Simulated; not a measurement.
# C, diamond: band edges under a change of volume

How fast do the gaps move when the cell is scaled evenly? The geometries come from the semilocal relaxation.

Calculated with an electronic-structure code, HSE06, PAW files of the set soft_1, cutoff 600 eV, Fermi–Dirac smearing 0.02 eV, k-mesh 9×9×9, no spin polarisation, no spin-orbit coupling.

Reference cell, relaxed at zero pressure with PBEsol (Fd-3m): a = 2.5129 Å, b = 2.5129 Å, c = 2.5129 Å, α = 60.00°, β = 60.00°, γ = 60.00°.

```
atom       x       y       z
   C  0.5000  0.5000  0.5000
   C  0.7500  0.7500  0.7500
```

Levels are read on the k-mesh and along lines from Γ to X = (0.5, 0, 0.5), L = (0.5, 0.5, 0.5), K = (0.375, 0.375, 0.75) and W = (0.5, 0.25, 0.75) in the reciprocal basis of this cell (the letters only name these points), and count from the highest filled level.

```
ln(V/V0)  gap (eV)  direct gap at Γ (eV)  lowest empty along Γ–X (Γ left out) (eV)
 −0.0619     5.479                 7.200                                     5.479
 −0.0202     5.371                 7.072                                     5.371
  0.0000     5.319                 7.010                                     5.319
  0.0198     5.269                 6.950                                     5.269
  0.0392     5.220                 6.891                                     5.220
  0.0583     5.173                 6.833                                     5.173
```

**Question.** Fit the lowest empty level along Γ–X (Γ left out) and give it at ln(V/V0) = −0.0408, a row left out above.

A straight line through the 6 rows: the means are 0.005867 for ln(V/V0) and 5.3052 for the level, Σ(Δx)² = 0.009361 and ΣΔxΔy = −0.02385, so the slope is −0.02385/0.009361 = −2.5479 and the intercept 5.3052 − (−2.5479)(0.005867) = 5.3201.

The slope is the volume deformation potential of this gap, −2.55 eV, as a mean over the range. The line gives 5.424 eV. The run itself gives 5.424 eV, so the estimate misses by 0.000 eV, a rounding's worth.

The gap lies below the direct one at Γ in every row.

Wall times in the study that this comes from, which may hold more runs than are used here (C, 2 atoms, cutoff 600 eV), all on 8 threads of Arm Neoverse V2, shared host:

| run | level | k-mesh | runs | wall time |
| --- | --- | --- | --- | --- |
| cell relaxation | PBEsol | 13×13×13 | 1 | 0.84 s |
| relaxation of atoms and bands | PBEsol | 13×13×13 | 7 | 0.55 to 0.61 s each |
| SCF and bands | HSE06 | 9×9×9 | 7 | 62 to 65 s each |

[Logs are printed without paths, hosts, clocks, repeated set-up lines and the standing remarks that a program may print on its own settings, such as how far it seeks lower states.]
